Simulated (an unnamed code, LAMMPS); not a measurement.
# How settings change the result for amorphous Zn24Cd12Se15S21 (72 atoms), part 2 of 3

One fixed geometry of amorphous Zn24Cd12Se15S21 (72 atoms) is solved on a ladder of settings. A setting counts as converged where the r.m.s. difference of forces stays under 1 % of the r.m.s. force.

unnamed code; Kohn-Sham DFT, PBE, PAW (set soft_2, large core), plane waves.

The cell: 24 Zn, 12 Cd, 15 Se and 21 S. The quench rate of 500 K/ps is many orders above laboratory rates. The network of bonds at the start is that of the classical potential that made the cell. Only the Γ point is sampled, in a cell whose shortest periodic width is 12 Å.

So far. Step 3 (Plane-wave single point): The r.m.s. force component of 0.44 eV/Å and the pressure of -0.015 GPa set the scale for the differences below.

### Step 4. Functional r2SCAN (small core, 500 eV)

The meta-GGA r2SCAN uses the kinetic energy density as well as the density and its gradient. Besides, the potentials change from large to small cores and the cutoff goes from 420 to 500 eV.

This step: Kohn-Sham DFT, r2SCAN, PAW (set soft_2), plane waves (unnamed code).

File input.yaml:

```yaml
crystal:
  lattice:
    - [11.8708, 0.0, 0.0]
    - [0.0, 11.8708, 0.0]
    - [0.0, 0.0, 11.8708]
  atoms:
    [... the 72 atom lines of step 3 ...]
kpoints:
  mp_grid: { grid: [1, 1, 1] }
hamiltonian:
  xc: r2scan
scf:
  occupations: { method: gaussian, width: 0.05 }
output:
  forces: true
  stress: true
  populations: intrinsic
  dos:
    method: { smearing: { sigma: 0.08 } }
    de: 0.1
    projected: { site_lists: { Cd: [Cd], S: [S], Se: [Se], Zn: [Zn] } }
  eigenvalues: true
```

The run is started by

```bash
$ dft run input.yaml --threads 4 --pin off --max-ram 8192MiB --backend cpu --events-out ev --progress --plain --runs-dir out
```

Numbers of over 12 decimals in the logs are rounded to 6 here.

What it wrote:

```text
[...]
Crystal: 72 atoms, lattice volume = 1672.784 Å³
Basis set: ecut = 500 eV, 42499 PW (Γ), exchange–correlation on 360×360×360 points (64 copies of the dense FFT grid, shifted against one another)
Bands: 537, of which v1, the nominal top of the filled ones, is band 447 counted from 1 (446 counted from 0)
Symmetry: 1 space group operations
[...]
k-points: 1
[...]
SCF iter   1: F=—  HF=-280260.212878 eV  |F-HF|=—  |Δ(HF+E_count)|=         —  Δρ=1.36e-2  dr2=4.00e0  dr2_τ=3.08e-1  ethr=1.77e-3  ⟨swp⟩=6.0  Hψ=1927  notcnv=0  defer=18
[...]
SCF iter  20: F=—  HF=-280259.902452 eV  |F-HF|=—  |Δ(HF+E_count)|=   1.64e-8  Δρ=1.57e-6  dr2=1.08e-7  dr2_τ=2.84e-10  ethr=1.12e-11  ⟨swp⟩=11.0  Hψ=2555  notcnv=0
SCF iter  21: F=-280259.902452 eV  HF=-280259.902452 eV  |F-HF|=4.20e-8  |Δ(HF+E_count)|=   8.44e-9  Δρ=1.10e-6  dr2=4.87e-8  dr2_τ=2.14e-10  ethr=1.12e-11  ⟨swp⟩=3.0  Hψ=1310  notcnv=0
SCF 1 converged in 21 iterations: F = -280259.902452 eV  dr2 = 4.87e-8
[...]
SCF converged after 21 iterations
Free energy (F): -280259.902452 eV
[...]
Internal energy: -280259.842903 eV  (E = F + TS)
E sigma→0 (E₀):  -280259.872678 eV
Entropy (-TS):   -0.059549 eV (-0.827 meV/atom)
Fermi energy:    7.124119 eV
[...]
Σ components = -280259.902452   (vs F -280259.902452, Δ=0.00e0)
--- Forces (eV/Å), atoms counted from 1 ---
  atom   1  Zn     0.06441805     0.63549269     0.70583486
  atom   2  Zn     1.03738298    -1.11951769     0.29849072
  atom   3  Zn     1.00210178     0.93845835     0.83634823
  atom   4  Zn    -0.31984045    -0.13178731     0.81616490
[...]
atom  72  S      1.06107733    -0.30871880    -0.25659337
  max |Σ_I F_I| component: 8.41e-5 eV/Å
--- Stress (GPa, compression-positive) ---
       -1.362588       0.646839      -0.095228
        0.646839      -1.135461       0.270364
       -0.095228       0.270364      -3.042995
  P = ⅓ Tr σ = -1.8470 GPa (-18.470 kbar)
--- Band table (eV) ---
[...]
--- intrinsic populations: 72 sites ---
  site symbol       q [e]
     0     Zn     10.7538
     1     Zn     10.7968
     2     Zn     10.8611
[...]
71      S      7.2511
  spilling = -0.000000 (of n_electrons = 894.000000)
```

Wall time 78 s (4 threads of AMD EPYC 9R45, shared host); peak memory 5.3 GiB.

Keys that differ from the reference: hamiltonian.pseudopotentials.core removed, hamiltonian.pseudopotentials.kind removed and hamiltonian.xc = "r2scan".

Forces differ from the reference by 86 meV/Å r.m.s., 19 % of their size; the pressure by -1.8 GPa. It took 78 s and 21 cycles; the reference's time can't be set against it, since the two runs asked for unlike analyses.

### Step 5. Cutoff 200 eV

A lower cutoff means fewer plane waves; the question is what that does to the forces. It goes from 420 to 200 eV.

This step: Kohn-Sham DFT, PBE, PAW (set soft_2, large core), plane waves (unnamed code).

input.yaml, the sections that differ from step 4:

```yaml
hamiltonian:
  xc: pbe
  pseudopotentials: { kind: paw, core: large }
output:
  forces: true
  stress: true
  populations: true
  dos:
    method: { smearing: { sigma: 0.15 } }
    de: 0.1
    projected: { site_lists: { Cd: [Cd], S: [S], Se: [Se], Zn: [Zn] } }
  eigenvalues: true
basis:
  ecutwfc: "200 eV"
# crystal, kpoints, scf: as in step 4
```

What it wrote:

```text
Warning: basis.ecutwfc = 200 eV is below the records' recommended 420 eV, and the density's cutoff is lower with it unless basis.ecutrho_ratio is high enough to keep the records' density cutoff: compare with a run at a higher cutoff
[...]
Crystal: 72 atoms, lattice volume = 1672.784 Å³
Basis set: ecut = 200 eV, 10827 PW (Γ), exchange–correlation on 120×120×120 points (8 copies of the dense FFT grid, shifted against one another)
Bands: 447, of which v1, the nominal top of the filled ones, is band 372 counted from 1 (371 counted from 0)
Symmetry: 1 space group operations
[...]
k-points: 1
[...]
SCF iter   1: F=—  HF=-236080.260071 eV  |F-HF|=—  |Δ(HF+E_count)|=         —  Δρ=6.26e-2  dr2=5.76e1  ethr=3.10e-3  ⟨swp⟩=7.0  Hψ=1848  notcnv=0  defer=38
[...]
SCF iter  20: F=-236035.045096 eV  HF=-236035.045096 eV  |F-HF|=2.95e-8  |Δ(HF+E_count)|=   1.27e-8  Δρ=9.01e-7  dr2=3.71e-8  ethr=1.34e-11  ⟨swp⟩=12.0  Hψ=1892  notcnv=0
SCF 1 converged in 20 iterations: F = -236035.045096 eV  dr2 = 3.71e-8
[...]
SCF converged after 20 iterations
Free energy (F): -236035.045096 eV
[...]
Internal energy: -236034.984449 eV  (E = F + TS)
E sigma→0 (E₀):  -236035.014772 eV
Entropy (-TS):   -0.060647 eV (-0.842 meV/atom)
Fermi energy:    6.696702 eV
[...]
--- Forces (eV/Å), atoms counted from 1 ---
  atom   1  Zn     0.17766264     0.62904875     0.67447103
  atom   2  Zn     0.99069268    -0.96331059     0.30488721
  atom   3  Zn     0.74431642     0.78589023     0.75016888
  atom   4  Zn    -0.12721757    -0.14192935     0.77452782
  atom   5  Zn    -0.25434449     0.36505317    -0.76654001
  atom   6  Zn    -0.03353154    -0.33014852     0.07262954
  atom   7  Zn     0.28462946     0.24454798    -0.29997152
  atom   8  Zn    -0.47203644    -0.15694208     0.12190623
  atom   9  Zn     0.38316530    -0.41177072    -0.65677116
  atom  10  Zn    -0.26114556     0.22141408    -0.43765706
  atom  11  Zn    -1.17532341     0.48200933    -0.26095006
  atom  12  Zn    -0.38808535    -0.57263530     0.29582930
  atom  13  Zn     0.01463542    -0.00480991    -0.71049875
  atom  14  Zn    -0.13365958     0.08791260     0.04630771
[...]
atom  71  S     -0.01007144     0.51947746     0.59219731
  atom  72  S      0.93644021    -0.21665129    -0.23262176
  max |Σ_I F_I| component: 7.36e-5 eV/Å
--- Stress (GPa, compression-positive) ---
        0.405279       0.480266      -0.106529
        0.480266       0.710185       0.226784
       -0.106529       0.226784      -1.282358
  P = ⅓ Tr σ = -0.0556 GPa (-0.556 kbar)
--- Band table (eV) ---
[...]
--- Löwdin populations: 72 sites ---
  site symbol       q [e]
     0     Zn     10.7571
     1     Zn     10.8133
     2     Zn     10.8557
[...]
71      S      7.0489
  spilling = 0.010964 (of n_electrons = 744.000000)
```

It took 19 s on 4 threads; peak memory 1.2 GiB; 27 s of CPU time.

The program notes that the cutoff lies under the one recommended for these potentials.

Forces differ from the reference by 70 meV/Å r.m.s., 16 % of their size, far over a tolerance of 1 %; the energy by +4387 meV/atom and the pressure by -0.040 GPa. The setting is coarser than the default on purpose.

### Step 6. Support functions medium

The cell is solved in localised support functions.

This step: Kohn-Sham DFT, PBE, PAW (set soft_2, large core), localised support functions (medium) (unnamed code).

input.yaml, the sections that differ from step 5:

```yaml
scf:
  occupations: { method: gaussian, width: 0.05 }
  eigensolver: { kind: { support_functions: { accuracy: medium } } }
  max_iter: 150
output:
  forces: true
  stress: true
  populations: true
  dos:
    method: { smearing: { sigma: 0.1 } }
    de: 0.1
    projected: { site_lists: { Cd: [Cd], S: [S], Se: [Se], Zn: [Zn] } }
  eigenvalues: true
# crystal, kpoints, hamiltonian: as in step 5
# basis: removed
```

What it wrote:

```text
Warning: scf.eigensolver.kind.support_functions: disabling space-group detection — the functions' gradient is summed over unrotated k-points, so no spatial operation reduces the k-mesh or symmetrises the density; time reversal is kept, so that k and −k are solved as one point where they differ and the mesh holds both, and exact exchange and, on two spinor components, a DFT+U term hold to it where the run has them: [...]
settings of this run that can trade accuracy for cost: scf.eigensolver.kind.support_functions [...]
[...]
Crystal: 72 atoms, lattice volume = 1672.784 Å³
Basis set: ecut = 420 eV, 32675 PW (Γ), exchange–correlation on 160×160×160 points (8 copies of the dense FFT grid, shifted against one another)
Bands: 447, of which v1, the nominal top of the filled ones, is band 372 counted from 1 (371 counted from 0)
Symmetry: 1 space group operations
k-points: 1
[...]
SCF iter   1: F=—  HF=-236308.709789 eV  |F-HF|=—  |Δ(HF+E_count)|=         —  Δρ=4.66e-2  dr2=5.22e1  ethr=1.00e-1
[...]
SCF iter  17: F=—  HF=-236351.012192 eV  |F-HF|=—  |Δ(HF+E_count)|=   2.19e-3  Δρ=1.17e-5  dr2=1.61e-6  ethr=2.15e-10  κ⁻¹=8.4e-5(r=7)
SCF iter  18: F=-236351.014119 eV  HF=-236351.014120 eV  |F-HF|=1.04e-6  |Δ(HF+E_count)|=   1.93e-3  Δρ=7.89e-6  dr2=7.90e-7  ethr=2.15e-10
SCF 1 converged in 18 iterations: F = -236351.061173 eV  dr2 = 7.90e-7
[...]
output.dos: on the support functions the solved levels are converged up to 4.080 eV from the Fermi level, so that the curves end at 3.528 eV, below the run's highest bands: a larger scf.n_extra_bands or scf.max_iter (beside forces or a stress its default or more) can extend them
SCF converged after 18 iterations
Stability not checked: this state was not tested for a lower state beside it, because the mixer in use, unlike msr1, does not test its closes by its own steps (another_mixer; see scf.mixing.algorithm and scf.lower_state_search)
Free energy (F): -236351.061173 eV
[...]
Internal energy: -236351.004205 eV  (E = F + TS)
E sigma→0 (E₀):  -236351.032689 eV
Entropy (-TS):   -0.056968 eV (-0.791 meV/atom)
Fermi energy:    6.723646 eV
[...]
Σ components = -236351.061173   (vs F -236351.061173, Δ=0.00e0)
--- Forces (eV/Å), atoms counted from 1 ---
  atom   1  Zn     0.09612194     0.47982914     0.62704608
  atom   2  Zn     0.86209927    -0.97581543     0.26108518
  atom   3  Zn     0.72069134     0.86579677     0.69704620
  atom   4  Zn    -0.20141128    -0.13413940     0.78221471
[...]
atom  72  S      1.01953925    -0.26441919    -0.24216550
  max |Σ_I F_I| component: 3.17e-3 eV/Å
--- Stress (GPa, compression-positive) ---
        0.348968       0.581035      -0.072798
        0.581034       0.701659       0.238638
       -0.072797       0.238640      -1.076934
  P = ⅓ Tr σ = -0.0088 GPa (-0.088 kbar)
--- Band table (eV) ---
[...]
--- Löwdin populations: 72 sites ---
  site symbol       q [e]
     0     Zn     10.7669
     1     Zn     10.8340
     2     Zn     10.8815
[...]
71      S      7.0451
  spilling = 0.010420 (of n_electrons = 744.000000)
[...]
```

The job ended after 1.9 min (4 threads; peak memory 2.9 GiB; 7.2 min of CPU time).

The program notes that the band table was not solved further than the SCF left it and it switched symmetry off.

Keys that differ from the reference: support_functions.accuracy = "medium" and scf.max_iter = 150.

Forces differ from the reference by 0.60 meV/Å r.m.s., 0.13 % of their size, well within a tolerance of 1 %; the energy by -1.7 meV/atom. It took 1.9 min and 18 cycles; the reference's time can't be set against it, since the two runs asked for unlike analyses.

### Step 7. Functional BLYP

BLYP pairs Becke exchange with LYP correlation, a common choice for molecules and liquids; it tends to underbind solids.

This step: Kohn-Sham DFT, BLYP, PAW (set soft_2, large core), plane waves (unnamed code).

input.yaml, the sections that differ from step 6:

```yaml
hamiltonian:
  xc: blyp
  pseudopotentials: { kind: paw, core: large }
scf:
  occupations: { method: gaussian, width: 0.05 }
output:
  forces: true
  stress: true
  populations: intrinsic
  dos:
    method: { smearing: { sigma: 0.08 } }
    de: 0.1
    projected: { site_lists: { Cd: [Cd], S: [S], Se: [Se], Zn: [Zn] } }
  eigenvalues: true
# crystal, kpoints: as in step 6
```

What it wrote:

```text
[...]
Crystal: 72 atoms, lattice volume = 1672.784 Å³
Basis set: ecut = 420 eV, 32675 PW (Γ), exchange–correlation on 160×160×160 points (8 copies of the dense FFT grid, shifted against one another)
Bands: 447, of which v1, the nominal top of the filled ones, is band 372 counted from 1 (371 counted from 0)
Symmetry: 1 space group operations
[...]
k-points: 1
[...]
SCF iter   1: F=—  HF=-237037.618239 eV  |F-HF|=—  |Δ(HF+E_count)|=         —  Δρ=3.52e-2  dr2=4.37e1  ethr=3.10e-3  ⟨swp⟩=8.0  Hψ=1857  notcnv=0  defer=37
[...]
SCF iter  22: F=—  HF=-237029.740155 eV  |F-HF|=—  |Δ(HF+E_count)|=   1.26e-8  Δρ=2.02e-6  dr2=1.09e-7  ethr=3.60e-11  ⟨swp⟩=2.0  Hψ=739  notcnv=0  defer=67
SCF iter  23: F=-237029.740155 eV  HF=-237029.740155 eV  |F-HF|=2.74e-8  |Δ(HF+E_count)|=   1.82e-8  Δρ=8.99e-7  dr2=3.40e-8  ethr=1.34e-11  ⟨swp⟩=14.0  Hψ=2387  notcnv=0
SCF 1 converged in 23 iterations: F = -237029.740155 eV  dr2 = 3.40e-8
[...]
SCF converged after 23 iterations
Free energy (F): -237029.740155 eV
[...]
Internal energy: -237029.681593 eV  (E = F + TS)
E sigma→0 (E₀):  -237029.710874 eV
Entropy (-TS):   -0.058562 eV (-0.813 meV/atom)
Fermi energy:    7.083394 eV
[...]
Σ components = -237029.740155   (vs F -237029.740155, Δ=0.00e0)
--- Forces (eV/Å), atoms counted from 1 ---
  atom   1  Zn     0.09788068     0.48527783     0.63268610
  atom   2  Zn     0.82127551    -0.89588277     0.26542226
  atom   3  Zn     0.64428825     0.80397093     0.63641209
  atom   4  Zn    -0.08721464    -0.10880689     0.83282664
[...]
atom  72  S      1.05349625    -0.25984293    -0.25901013
  max |Σ_I F_I| component: 7.66e-6 eV/Å
--- Stress (GPa, compression-positive) ---
        3.886103       0.572761      -0.078632
        0.572761       4.173022       0.215348
       -0.078632       0.215348       2.425431
  P = ⅓ Tr σ = 3.4949 GPa (34.949 kbar)
--- Band table (eV) ---
[...]
--- intrinsic populations: 72 sites ---
  site symbol       q [e]
     0     Zn     10.7992
     1     Zn     10.8761
     2     Zn     10.9255
[...]
71      S      7.2107
  spilling = -0.000000 (of n_electrons = 744.000000)
```

The job ended after 19 s (4 threads; peak memory 2.5 GiB; 70 s of CPU time).

Forces differ from the reference by 49 meV/Å r.m.s., 11 % of their size; the pressure by +3.5 GPa.

### Step 8. Cutoff 500 eV

The basis is enlarged, to see how much basis error the reference still holds. It goes from 420 to 500 eV.

This step: Kohn-Sham DFT, PBE, PAW (set soft_2, large core), plane waves (unnamed code).

input.yaml, the sections that differ from step 7:

```yaml
hamiltonian:
  xc: pbe
  pseudopotentials: { kind: paw, core: large }
output:
  forces: true
  stress: true
  populations: true
  dos:
    method: { smearing: { sigma: 0.15 } }
    de: 0.1
    projected: { site_lists: { Cd: [Cd], S: [S], Se: [Se], Zn: [Zn] } }
  eigenvalues: true
basis:
  ecutwfc: "500 eV"
# crystal, kpoints, scf: as in step 7
```

What it wrote:

```text
[...]
Crystal: 72 atoms, lattice volume = 1672.784 Å³
Basis set: ecut = 500 eV, 42499 PW (Γ), exchange–correlation on 180×180×180 points (8 copies of the dense FFT grid, shifted against one another)
Bands: 447, of which v1, the nominal top of the filled ones, is band 372 counted from 1 (371 counted from 0)
Symmetry: 1 space group operations
[...]
k-points: 1
[...]
SCF iter   1: F=—  HF=-236358.270541 eV  |F-HF|=—  |Δ(HF+E_count)|=         —  Δρ=3.59e-2  dr2=4.33e1  ethr=3.10e-3  ⟨swp⟩=7.0  Hψ=1735  notcnv=0  defer=51
[...]
SCF iter  21: F=—  HF=-236351.030934 eV  |F-HF|=—  |Δ(HF+E_count)|=   3.67e-8  Δρ=2.10e-6  dr2=1.66e-7  ethr=4.40e-11  ⟨swp⟩=2.0  Hψ=608  notcnv=0  defer=67
SCF iter  22: F=-236351.030934 eV  HF=-236351.030934 eV  |F-HF|=6.47e-8  |Δ(HF+E_count)|=   3.64e-9  Δρ=1.42e-6  dr2=7.85e-8  ethr=1.34e-11  ⟨swp⟩=14.0  Hψ=2621  notcnv=0
SCF 1 converged in 22 iterations: F = -236351.030934 eV  dr2 = 7.85e-8
[...]
SCF converged after 22 iterations
Free energy (F): -236351.030934 eV
[...]
Internal energy: -236350.973856 eV  (E = F + TS)
E sigma→0 (E₀):  -236351.002395 eV
Entropy (-TS):   -0.057078 eV (-0.793 meV/atom)
Fermi energy:    6.723732 eV
[...]
Σ components = -236351.030934   (vs F -236351.030934, Δ=0.00e0)
--- Forces (eV/Å), atoms counted from 1 ---
  atom   1  Zn     0.09624684     0.48015518     0.62690233
  atom   2  Zn     0.86254106    -0.97543970     0.26065053
  atom   3  Zn     0.72051166     0.86547764     0.69679076
  atom   4  Zn    -0.20074015    -0.13429505     0.78252637
[...]
atom  72  S      1.01926923    -0.26378493    -0.24268763
  max |Σ_I F_I| component: 1.93e-5 eV/Å
--- Stress (GPa, compression-positive) ---
        0.336677       0.581276      -0.072917
        0.581276       0.689619       0.238645
       -0.072917       0.238645      -1.088297
  P = ⅓ Tr σ = -0.0207 GPa (-0.207 kbar)
--- Band table (eV) ---
[...]
--- Löwdin populations: 72 sites ---
  site symbol       q [e]
     0     Zn     10.7670
     1     Zn     10.8341
     2     Zn     10.8815
[...]
71      S      7.0449
  spilling = 0.010424 (of n_electrons = 744.000000)
```

The job ended after 22 s (4 threads; peak memory 3.1 GiB).

Forces differ from the reference by 0.30 meV/Å r.m.s., 0.068 % of their size, well within a tolerance of 1 %; the energy by -1.3 meV/atom.

### Step 9. Functional revPBE

This functional strengthens the gradient correction of exchange, which tends to weaken binding against PBE.

This step: Kohn-Sham DFT, revPBE, PAW (set soft_2, large core), plane waves (unnamed code).

input.yaml, the sections that differ from step 8:

```yaml
hamiltonian:
  xc: revpbe
  pseudopotentials: { kind: paw, core: large }
output:
  forces: true
  stress: true
  populations: true
  dos:
    method: { smearing: { sigma: 0.1 } }
    de: 0.1
    projected: { site_lists: { Cd: [Cd], S: [S], Se: [Se], Zn: [Zn] } }
  eigenvalues: true
# crystal, kpoints, scf: as in step 8
# basis: removed
```

What it wrote:

```text
[...]
Crystal: 72 atoms, lattice volume = 1672.784 Å³
Basis set: ecut = 420 eV, 32675 PW (Γ), exchange–correlation on 160×160×160 points (8 copies of the dense FFT grid, shifted against one another)
Bands: 447, of which v1, the nominal top of the filled ones, is band 372 counted from 1 (371 counted from 0)
Symmetry: 1 space group operations
[...]
k-points: 1
[...]
SCF iter   1: F=—  HF=-236638.475358 eV  |F-HF|=—  |Δ(HF+E_count)|=         —  Δρ=3.74e-2  dr2=4.33e1  ethr=3.10e-3  ⟨swp⟩=7.0  Hψ=1714  notcnv=0  defer=49
[...]
SCF iter  21: F=—  HF=-236631.310990 eV  |F-HF|=—  |Δ(HF+E_count)|=   2.43e-8  Δρ=2.06e-6  dr2=1.74e-7  ethr=4.58e-11  ⟨swp⟩=2.0  Hψ=609  notcnv=0  defer=67
SCF iter  22: F=-236631.310990 eV  HF=-236631.310990 eV  |F-HF|=7.60e-8  |Δ(HF+E_count)|=   5.41e-9  Δρ=1.46e-6  dr2=9.16e-8  ethr=1.34e-11  ⟨swp⟩=14.0  Hψ=2423  notcnv=0
SCF 1 converged in 22 iterations: F = -236631.310990 eV  dr2 = 9.16e-8
[...]
SCF converged after 22 iterations
Free energy (F): -236631.310990 eV
[...]
Internal energy: -236631.253366 eV  (E = F + TS)
E sigma→0 (E₀):  -236631.282178 eV
Entropy (-TS):   -0.057624 eV (-0.800 meV/atom)
Fermi energy:    6.843315 eV
[...]
Σ components = -236631.310990   (vs F -236631.310990, Δ=0.00e0)
--- Forces (eV/Å), atoms counted from 1 ---
  atom   1  Zn     0.12977436     0.49401292     0.63619103
  atom   2  Zn     0.84979648    -0.95962224     0.26820906
  atom   3  Zn     0.67431191     0.86645699     0.69612267
  atom   4  Zn    -0.19242841    -0.13398799     0.79504550
[...]
atom  72  S      1.02919114    -0.26057908    -0.25356898
  max |Σ_I F_I| component: 3.32e-5 eV/Å
--- Stress (GPa, compression-positive) ---
        1.882713       0.570899      -0.082305
        0.570899       2.237779       0.238798
       -0.082305       0.238798       0.484163
  P = ⅓ Tr σ = 1.5349 GPa (15.349 kbar)
--- Band table (eV) ---
[...]
--- Löwdin populations: 72 sites ---
  site symbol       q [e]
     0     Zn     10.7590
     1     Zn     10.8205
     2     Zn     10.8706
[...]
71      S      7.0574
  spilling = 0.010254 (of n_electrons = 744.000000)
```

Wall time 18 s (4 threads); peak memory 2.5 GiB; 67 s of CPU time.

Forces differ from the reference by 21 meV/Å r.m.s., 4.8 % of their size; the pressure by +1.6 GPa.

[end of part 2 of 3]

[Logs are printed without paths, hosts, clocks, repeated set-up lines and the standing remarks that a program may print on its own settings, such as how far it seeks lower states.]

[Hosts, paths, dates, database ids (printed as entryN), source tags and the programs' standing remarks are cut or masked in the printed files.]
